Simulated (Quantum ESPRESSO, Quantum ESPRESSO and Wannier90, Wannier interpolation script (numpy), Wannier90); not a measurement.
# 1T NiTe2 monolayer: spin Hall conductivity from Wannier functions

How well does 1T NiTe2 monolayer turn a charge current into a spin current?

Main program and level: Quantum ESPRESSO and Wannier90; PBE, plane waves, spinors with spin–orbit coupling; Wannier interpolation.

## (1) Set-up

The cell holds 3 atoms: 1 Ni and 2 Te. Its edges and angles: a = 3.595 Å, b = 3.595 Å, c = 16.020 Å, α = 90.0°, β = 90.0°, γ = 120.0°. own sheet built from covalent radii, 13 A of vacuum; start for a relaxation. Vacuum lies along c.

 

## (2) Coarse relaxation

The built sheet is only a guess, so atoms and in-plane cell are relaxed first, cheaply: no spin–orbit coupling and a coarse mesh. The height of the cell is held.

Contents of relax.in:

```
&control
  calculation = 'vc-relax', prefix = 'w', outdir = './tmp', pseudo_dir = './pseudo', forc_conv_thr = 2e-03, etot_conv_thr = 1e-5, nstep = 45
/
&system
  ibrav = 0, nat = 3, ntyp = 2
  ecutwfc = 88
  occupations = 'smearing', smearing = 'fd', degauss = 0.003675
/
&electrons
  conv_thr = 1e-09, mixing_beta = 0.4, electron_maxstep = 100
/
&ions
/
&cell
  cell_dofree = '2Dxy', press_conv_thr = 2.0
/
CELL_PARAMETERS angstrom
 3.5946400000 0.0000000000 0.0000000000
 -1.7973200000 3.1130500000 0.0000000000
 0.0000000000 0.0000000000 16.0200000000
ATOMIC_SPECIES
 Ni 1.0 Ni.upf
 Te 1.0 Te.upf
ATOMIC_POSITIONS crystal
 Ni 0.0000000000 0.0000000000 0.5000000000
 Te 0.3333333300 0.6666666700 0.5943671600
 Te 0.6666666700 0.3333333300 0.4056328400
K_POINTS automatic
 5 5 1 0 0 0
```

Started as:

```
$ OMP_NUM_THREADS=1 mpirun -n 4 pw.x -nk 4 -in relax.in > relax.out
```

The log of the run:

```text
[excerpt: banner, timings and solver notes left out]
Program PWSCF v.7.5 starts
     bravais-lattice index     =            0
     lattice parameter (alat)  =       6.7929  a.u.
     unit-cell volume          =    1209.7639 (a.u.)^3
     number of atoms/cell      =            3
     number of atomic types    =            2
     number of electrons       =        50.00
     number of Kohn-Sham states=           30
[...]
Called by electrons:
     Called by c_bands:
     Called by *egterg:
     Called by h_psi:
                                        0.00s GPU  (     542 calls)
     General routines
     Parallel routines
=------------------------------------------------------------------------------=
   JOB DONE.
=------------------------------------------------------------------------------=
=------------------------------------------------------------------------------=
   JOB DONE.
=------------------------------------------------------------------------------=
[key lines of the parts left out:]
!    total energy              =    -755.03321904 Ry
the Fermi energy is     1.9435 ev
convergence has been achieved in  16 iterations
```

Elapsed: 2.1 min, on 4 MPI ranks of Arm Neoverse V2, shared host; 8.3 min of CPU time.

Over 6 geometries the lattice constant goes from 3.595 to 3.605 Å and the thickness between the outer atoms from 3.02 to 3.07 Å; the total force ends at 0.0093 eV/Å.

## (3) Relaxation

A finer mesh and a tighter force limit finish the relaxation; a new start also renews the basis for the changed cell.

Contents of relax.in:

```
&control
  calculation = 'vc-relax', prefix = 'w', outdir = './tmp', pseudo_dir = './pseudo', forc_conv_thr = 4e-04, etot_conv_thr = 1e-5, nstep = 45
/
&system
  ibrav = 0, nat = 3, ntyp = 2
  ecutwfc = 88
  occupations = 'smearing', smearing = 'fd', degauss = 0.003675
/
&electrons
  conv_thr = 1e-09, mixing_beta = 0.4, electron_maxstep = 100
/
&ions
/
&cell
  cell_dofree = '2Dxy', press_conv_thr = 0.5
/
CELL_PARAMETERS angstrom
 3.6048813759 0.0000000000 0.0000000000
 -1.8024406880 3.1219188492 0.0000000000
 0.0000000000 0.0000000000 16.0200000000
ATOMIC_SPECIES
 Ni 1.0 Ni.upf
 Te 1.0 Te.upf
ATOMIC_POSITIONS crystal
 Ni -0.0000000000 -0.0000000000 0.5000000000
 Te 0.3333333333 0.6666666667 0.5959442187
 Te 0.6666666667 0.3333333333 0.4040557813
K_POINTS automatic
 7 7 1 0 0 0
```

The log of the run:

```text
[excerpt: banner, timings and solver notes left out]
[banner, memory and clock lines left out]
     bravais-lattice index     =            0
     lattice parameter (alat)  =       6.8122  a.u.
     unit-cell volume          =    1216.6669 (a.u.)^3
     number of atoms/cell      =            3
     number of atomic types    =            2
     number of electrons       =        50.00
     number of Kohn-Sham states=           30
[...]
total   stress  (Ry/bohr**3)                   (kbar)     P=        0.86
   0.00001354   0.00000000   0.00000000            1.99        0.00        0.00
   0.00000000   0.00001354   0.00000000            0.00        1.99        0.00
   0.00000000   0.00000000  -0.00000946            0.00        0.00       -1.39
     XML data file, charge density, pseudopotentials, collected wavefunctions
                                        0.00s GPU  (     841 calls)
                                        0.00s GPU  (     841 calls)
[key lines of the parts left out:]
!    total energy              =    -755.04267703 Ry
the Fermi energy is     1.7796 ev
convergence has been achieved in  14 iterations
```

It took 3.2 min on 4 MPI ranks.

Over 10 geometries the lattice constant goes from 3.605 to 3.686 Å and the thickness between the outer atoms from 3.07 to 2.89 Å; the total force ends at 0.0072 eV/Å.

## (4) The state with spin–orbit coupling

Without spin–orbit coupling the spin Hall conductivity of a non-magnetic crystal vanishes, so the run uses two-component states. It also sets the energy scale for the windows of the Wannier step.

Contents of scf.in:

```
&control
  calculation = 'scf', prefix = 'w', outdir = './tmp', pseudo_dir = './pseudo'
/
&system
  ibrav = 0, nat = 3, ntyp = 2
  ecutwfc = 83
  occupations = 'smearing', smearing = 'fd', degauss = 0.003675
  nbnd = 59
  noncolin = .true., lspinorb = .true.
/
&electrons
  conv_thr = 1e-09, mixing_beta = 0.4, mixing_mode = 'plain', electron_maxstep = 100
/
CELL_PARAMETERS angstrom
 3.68593800 0.00000000 0.00000000
 -1.84296900 3.19211595 0.00000000
 0.00000000 0.00000000 16.02000000
ATOMIC_SPECIES
 Ni 1.0 Ni.upf
 Te 1.0 Te.upf
ATOMIC_POSITIONS crystal
 Ni -0.00000000 -0.00000000 0.50000000
 Te 0.33333333 0.66666667 0.59029700
 Te 0.66666667 0.33333333 0.40970300
K_POINTS automatic
 7 7 1 0 0 0
```

Started as:

```
$ OMP_NUM_THREADS=1 mpirun -n 4 pw.x -nk 4 -in scf.in > scf.out
```

The log of the run:

```text
[excerpt: banner, timings and solver notes left out]
[banner, memory and clock lines left out]
     bravais-lattice index     =            0
     lattice parameter (alat)  =       6.9654  a.u.
     unit-cell volume          =    1271.9962 (a.u.)^3
     number of atoms/cell      =            3
     number of atomic types    =            2
     number of electrons       =        50.00
     number of Kohn-Sham states=           59
     kinetic-energy cutoff     =      83.0000  Ry
     charge density cutoff     =     332.0000  Ry
     scf convergence threshold =      1.0E-09
     mixing beta               =       0.4000
     number of iterations used =            8  plain     mixing
     Exchange-correlation= PBE
                           (   1   4   3   4   0   0   0)
     Non magnetic calculation with spin-orbit
     celldm(1)=   6.965413  celldm(2)=   0.000000  celldm(3)=   0.000000
     celldm(4)=   0.000000  celldm(5)=   0.000000  celldm(6)=   0.000000
     crystal axes: (cart. coord. in units of alat)
               a(1) = (   1.000000   0.000000   0.000000 )
               a(2) = (  -0.500000   0.866025   0.000000 )
               a(3) = (   0.000000   0.000000   4.346248 )
     reciprocal axes: (cart. coord. in units 2 pi/alat)
               b(1) = (  1.000000  0.577350 -0.000000 )
               b(2) = (  0.000000  1.154701  0.000000 )
               b(3) = (  0.000000 -0.000000  0.230084 )
     PseudoPot. # 1 for Ni read from file:
     ./pseudo/Ni.upf
     Pseudo is Norm-conserving + core correction, Zval = 18.0
     Generated using ONCVPSP code by D. R. Hamann
     PseudoPot. # 2 for Te read from file:
     ./pseudo/Te.upf
     Pseudo is Norm-conserving + core correction, Zval = 16.0
     Generated using ONCVPSP code by D. R. Hamann
     atomic species   valence    mass     pseudopotential
     Ni               18.00     1.00000     Ni( 1.00)
     Te               16.00     1.00000     Te( 1.00)
     12 Sym. Ops., with inversion, found
   Cartesian axes
     site n.     atom                  positions (alat units)
         1        Ni     tau(   1) = (   0.0000000   0.0000000   2.1731239  )
         2        Te     tau(   2) = (  -0.0000000   0.5773503   2.5655770  )
         3        Te     tau(   3) = (   0.5000000   0.2886751   1.7806708  )
     number of k points=     8  Fermi-Dirac smearing, width (Ry)=  0.0037
                       cart. coord. in units 2pi/alat
        k(    1) = (   0.0000000   0.0000000   0.0000000), wk =   0.0204082
[... cut ...]
   -36.2874 -36.2874 -36.2865 -36.2865 -36.2533 -36.2533 -36.2500 -36.2500
   -34.8299 -34.8299 -34.8296 -34.8296 -34.8021 -34.8021 -34.7976 -34.7976
   -34.7846 -34.7846 -34.7815 -34.7815 -10.8612 -10.8612  -9.4770  -9.4770
    -2.7411  -2.7411  -2.4277  -2.4277  -1.6996  -1.6996  -1.3759  -1.3759
    -0.9967  -0.9967  -0.3377  -0.3377   0.4776   0.4776   0.5832   0.5832
     1.1568   1.1568   2.3097   2.3097   2.5940   2.5940   6.3273   6.3273
     6.6018   6.6018   7.3525
          k = 0.1429 0.4124 0.0000 ( 16271 PWs)   bands (ev):
  -101.9793-101.9793 -63.8391 -63.8391 -61.6609 -61.6609 -61.6237 -61.6237
   -36.2857 -36.2857 -36.2853 -36.2853 -36.2522 -36.2522 -36.2504 -36.2504
   -34.8278 -34.8278 -34.8271 -34.8271 -34.8015 -34.8015 -34.7991 -34.7991
   -34.7826 -34.7826 -34.7808 -34.7808 -10.0475 -10.0475  -9.1319  -9.1319
    -3.4275  -3.4275  -2.8435  -2.8435  -1.8400  -1.8400  -1.6380  -1.6380
    -1.2554  -1.2554  -0.3881  -0.3881  -0.2323  -0.2323   0.0529   0.0529
     0.6139   0.6139   1.8798   1.8798   2.6667   2.6667   6.0449   6.0449
     7.0491   7.0491   7.5088
          k = 0.1429 0.5774 0.0000 ( 16274 PWs)   bands (ev):
  -101.9793-101.9793 -63.8392 -63.8392 -61.6610 -61.6610 -61.6238 -61.6238
   -36.2850 -36.2850 -36.2847 -36.2847 -36.2514 -36.2514 -36.2508 -36.2508
   -34.8269 -34.8269 -34.8260 -34.8260 -34.8009 -34.8009 -34.8000 -34.8000
   -34.7816 -34.7816 -34.7805 -34.7805  -9.4141  -9.4141  -9.1233  -9.1233
    -4.1675  -4.1675  -3.0728  -3.0728  -1.8123  -1.8123  -1.6112  -1.6112
    -1.1651  -1.1651  -0.6584  -0.6584  -0.3148  -0.3148  -0.0169  -0.0169
     0.1970   0.1970   2.0930   2.0930   2.4507   2.4507   5.7151   5.7151
     7.3956   7.3957   7.8536
          k = 0.2857 0.4949 0.0000 ( 16280 PWs)   bands (ev):
  -101.9793-101.9793 -63.8392 -63.8392 -61.6610 -61.6610 -61.6239 -61.6239
   -36.2848 -36.2848 -36.2845 -36.2845 -36.2514 -36.2514 -36.2508 -36.2508
   -34.8262 -34.8262 -34.8257 -34.8257 -34.8011 -34.8011 -34.8001 -34.8001
   -34.7815 -34.7815 -34.7806 -34.7806  -9.3645  -9.3645  -9.0168  -9.0168
    -3.6742  -3.6742  -3.1144  -3.1144  -2.5488  -2.5488  -1.6200  -1.6200
    -1.2754  -1.2754  -0.9259  -0.9259  -0.3330  -0.3330   0.0402   0.0402
     0.2978   0.2978   1.6124   1.6124   2.3120   2.3120   6.0620   6.0620
     7.1833   7.1833   8.5224
     the Fermi energy is     1.7948 ev
!    total energy              =    -754.80441037 Ry
     estimated scf accuracy    <          1.1E-10 Ry
     smearing contrib. (-TS)   =      -0.00109854 Ry
     internal energy E=F+TS    =    -754.80331183 Ry
     The total energy is F=E-TS. E is the sum of the following terms:
     one-electron contribution =   -2398.48575293 Ry
     hartree contribution      =    1202.14194034 Ry
     xc contribution           =    -141.30556280 Ry
     ewald contribution        =     582.84606357 Ry
     convergence has been achieved in  13 iterations
     XML data file, charge density, pseudopotentials, collected wavefunctions
                                        0.00s GPU  (     117 calls)
                                        0.00s GPU  (     117 calls)
```

Wall time 92 s (4 MPI ranks).

Read from the output:

* Fermi energy: 1.795 eV

The run, held to time reversal, converged; its Fermi energy lies at 1.79 eV on this program's zero.

## (5) Reference path

A path that lies mostly off the mesh serves as the test of the interpolation.

Contents of bands.in:

```
&control
  calculation = 'bands', prefix = 'w', outdir = './tmp', pseudo_dir = './pseudo', verbosity = 'low'
/
&system
  ibrav = 0, nat = 3, ntyp = 2
  ecutwfc = 83
  occupations = 'smearing', smearing = 'fd', degauss = 0.003675
  nbnd = 59
  noncolin = .true., lspinorb = .true.
/
&electrons
  conv_thr = 1e-09, mixing_beta = 0.4, mixing_mode = 'plain', electron_maxstep = 100, diago_full_acc = .true.
/
CELL_PARAMETERS angstrom
 3.68593800 0.00000000 0.00000000
 -1.84296900 3.19211595 0.00000000
 0.00000000 0.00000000 16.02000000
ATOMIC_SPECIES
 Ni 1.0 Ni.upf
 Te 1.0 Te.upf
ATOMIC_POSITIONS crystal
 Ni -0.00000000 -0.00000000 0.50000000
 Te 0.33333333 0.66666667 0.59029700
 Te 0.66666667 0.33333333 0.40970300
K_POINTS crystal_b
4
 0.00000000 0.00000000 0.00000000 10
 0.50000000 0.00000000 0.00000000 10
 0.33333333 0.33333333 0.00000000 10
 0.00000000 0.00000000 0.00000000 10
```

Started as:

```
$ OMP_NUM_THREADS=1 mpirun -n 4 pw.x -nk 4 -in bands.in > bands.out
```

The log of the run:

```text
[excerpt: banner, timings and solver notes left out]
[banner, memory and clock lines left out]
     bravais-lattice index     =            0
     lattice parameter (alat)  =       6.9654  a.u.
     unit-cell volume          =    1271.9962 (a.u.)^3
     number of atoms/cell      =            3
     number of atomic types    =            2
     number of electrons       =        50.00
     number of Kohn-Sham states=           59
     kinetic-energy cutoff     =      83.0000  Ry
     charge density cutoff     =     332.0000  Ry
     Exchange-correlation= PBE
[...]
-36.2898 -36.2898 -36.2881 -36.2881 -36.2545 -36.2545 -36.2497 -36.2497
   -34.8329 -34.8329 -34.8327 -34.8327 -34.8026 -34.8026 -34.7959 -34.7959
   -34.7871 -34.7871 -34.7825 -34.7825 -11.5858 -11.5858  -9.9180  -9.9180
    -3.3218  -3.3218  -1.7124  -1.7124  -1.6291  -1.6291  -0.5805  -0.5805
    -0.5602  -0.5602  -0.0796  -0.0796   0.4416   0.4416   2.1960   2.1960
     2.8590   2.8590   3.3079   3.3079   3.8780   3.8780   5.4127   5.4127
     6.0822   6.0822   6.9189
     XML data file, pseudopotentials, collected wavefunctions
                                        0.00s GPU  (     395 calls)
                                        0.00s GPU  (     395 calls)
```

Elapsed: 3.7 min, on 4 MPI ranks; 15 min of CPU time.

## (6) States on the Wannier mesh

This interface needs every point of a uniform mesh, without symmetry, and many empty states for the outer window.

Contents of nscf.in:

```
&control
  calculation = 'nscf', prefix = 'w', outdir = './tmp', pseudo_dir = './pseudo', verbosity = 'low'
/
&system
  ibrav = 0, nat = 3, ntyp = 2
  ecutwfc = 83
  occupations = 'smearing', smearing = 'fd', degauss = 0.003675
  nbnd = 122
  noncolin = .true., lspinorb = .true.
  nosym = .true., noinv = .true.
/
&electrons
  conv_thr = 1e-09, mixing_beta = 0.4, mixing_mode = 'plain', electron_maxstep = 100, diago_full_acc = .true.
/
CELL_PARAMETERS angstrom
 3.68593800 0.00000000 0.00000000
 -1.84296900 3.19211595 0.00000000
 0.00000000 0.00000000 16.02000000
ATOMIC_SPECIES
 Ni 1.0 Ni.upf
 Te 1.0 Te.upf
ATOMIC_POSITIONS crystal
 Ni -0.00000000 -0.00000000 0.50000000
 Te 0.33333333 0.66666667 0.59029700
 Te 0.66666667 0.33333333 0.40970300
K_POINTS crystal
16
 0.0000000000 0.0000000000 0.0000000000 0.06250000
 0.0000000000 0.2500000000 0.0000000000 0.06250000
 0.0000000000 0.5000000000 0.0000000000 0.06250000
 ... (the rest of the uniform mesh)
```

Started as:

```
$ OMP_NUM_THREADS=1 mpirun -n 4 pw.x -nk 4 -in nscf.in > nscf.out
```

The log of the run:

```text
[excerpt: banner, timings and solver notes left out]
[banner, memory and clock lines left out]
     bravais-lattice index     =            0
     lattice parameter (alat)  =       6.9654  a.u.
     unit-cell volume          =    1271.9962 (a.u.)^3
     number of atoms/cell      =            3
     number of atomic types    =            2
     number of electrons       =        50.00
     number of Kohn-Sham states=          122
     kinetic-energy cutoff     =      83.0000  Ry
     charge density cutoff     =     332.0000  Ry
[...]
13.5772  13.5772  13.8281  13.8281  16.0570  16.0570  16.2043  16.2043
    16.6999  16.6999  16.8431  16.8431  17.0048  17.0048  17.3379  17.3379
    17.7662  17.7662  18.1351  18.1351  18.3370  18.3370  18.4001  18.4001
    20.1287  20.1287  20.1849  20.1849  20.2091  20.2091  20.4587  20.4587
    21.4353  21.4353
     the Fermi energy is     1.4905 ev
     (compare with:     1.7948 eV, computed in scf)
     XML data file, pseudopotentials, collected wavefunctions
                                        0.00s GPU  (     199 calls)
                                        0.00s GPU  (     199 calls)
```

It took 6.1 min on 4 MPI ranks.

## (7) Overlaps, projections and spin matrices

Overlaps between neighbouring points give spreads and the position operator; the spin matrices serve the spin current.

Contents of pw2wan.in:

```
&inputpp
  outdir = './tmp', prefix = 'w', seedname = 'w'
  write_mmn = .true., write_amn = .true., write_spn = .true., spn_formatted = .true.
/
```

Started as:

```
$ OMP_NUM_THREADS=1 mpirun -n 4 pw2wannier90.x -in pw2wan.in > pw2wannier90.out
```

The log of the run:

```text
[excerpt: banner, timings and solver notes left out]
[banner, memory and clock lines left out]
     Reading nscf_save data
     ./tmp/w.save/
     IMPORTANT: XC functional enforced from input :
     Exchange-correlation= PBE
                           (   1   4   3   4   0   0   0)
     Any further DFT definition will be discarded
     Please, verify this is what you really want
     Reading collected, re-writing distributed wavefunctions
      Spin CASE ( non-collinear )
  Wannier mode is: standalone
  -----------------
  *** Reading nnkp
  -----------------
[...]
0.000000    0.000000    2.173124  2  1  1    1.000000
[... cut ...]
  *** Compute  A projections
  Number of local k points =       16
  AMN calculated
  ---------------
  *** Compute  M
  ---------------
  Number of local k points =       16
  MMN calculated
  ------------------
  *** Compute  Spin
  ------------------
  Number of local k points =       16
  SPIN calculated
  *** Orbital terms are not computed
  *** SHC terms are not computed
  ----------------
  *** Write bands
  ----------------
  *** Plot info is not printed
  *** Parity info is not printed
  ------------
  *** Stop pp
  ------------
     Internal routines:
     Internal routines:
```

The job ended after 43 s (4 MPI ranks; 2.9 min of CPU time).

(Part 1 of 2 ends here.)

[Logs and program files are shortened in this print: banners, set-up blocks, solver, clock and traceback lines can be left out without a mark of their own.]

[Logs are printed without paths, hosts, clocks, repeated set-up lines and the standing remarks that a program may print on its own settings, such as how far it seeks lower states.]

[Hosts, paths, dates, database ids (printed as entryN), source tags and the programs' standing remarks are cut or masked in the printed files.]

[Where a cell is said to come from a database of computed structures, the database is the Materials Project.]

[Lattice constants of own cells that a recipe calls measured were typed without a cited source.]
